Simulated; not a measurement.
NaLiMnO2: relaxing a made-up structure. It takes space group P3m1 (No. 156, trigonal). Conventional cell: a = 3.324 Å, b = 3.324 Å, c = 5.927 Å, α = 90.00°, β = 90.00°, γ = 120.00°. Nearest to Mn lie 4 O at 1.98 to 2.07 Å. Na has 6 O at 2.49 Å nearest. O has 3 Li at 1.93 Å and 1 Mn at 1.98 Å and 3 Na at 2.49 Å nearest. Nearest to O lie 3 Mn at 2.07 Å and 3 Na at 2.49 Å. Li has 3 O at 1.93 Å nearest. Farther neighbours and most contacts between anions are not listed. The calculation used DFT, PBEsol, plane-wave PAW, files of the set soft_1, scalar-relativistic, ferromagnetic start, cell and ions relaxed at zero pressure; PAW set soft_1 (and 1 further level or step), with cutoff 420 eV, 10×10×5 k-mesh, Fermi-Dirac occupations, smearing width 0.05 eV, collinear spin, PAW set soft 1, starting moments 4 0 0 0 0 μB in one of its runs. The space group, relaxed is P3m1 and the conventional cell is a = 3.324, b = 3.324, c = 5.927 Å; α = 90.0°, β = 90.0°, γ = 120.0°. The volume per atom is 11.35 Å³ (guess 10.14) and the total moment is 5.00 μB in the cell of 5 atoms. It took 2 runs, 65 s in all on 4 threads of Arm Neoverse V2, shared host (the runs of this entry). NaLiMnO2 relaxes to P3m1 with a = 3.324, b = 3.324 and c = 5.927 Å. The guessed volume was 11 % too small. The run is spin-polarised, with a total moment of 5.00 μB a cell (absolute 5.01). Bands cross the Fermi level, so it is a metal or semimetal at this level. Semilocal functionals can close a small real gap, so this isn't settled for compounds with anions.

```
Mn Na O Li
1.0
     3.32434    0.00000    0.00000
    -1.66217    2.87896    0.00000
     0.00000    0.00000    5.92715
Mn Na O Li
1 1 2 1
Direct
  0.00000 0.00000 0.37982
  0.33333 0.66667 0.98050
  0.00000 0.00000 0.71415
  0.66667 0.33333 0.24894
  0.66667 0.33333 0.67839
```

[Logs are printed without paths, hosts, clocks, repeated set-up lines and the standing remarks that a program may print on its own settings, such as how far it seeks lower states.]

[Hosts, paths, dates, database ids (printed as entryN), source tags and the programs' standing remarks are cut or masked in the printed files.]
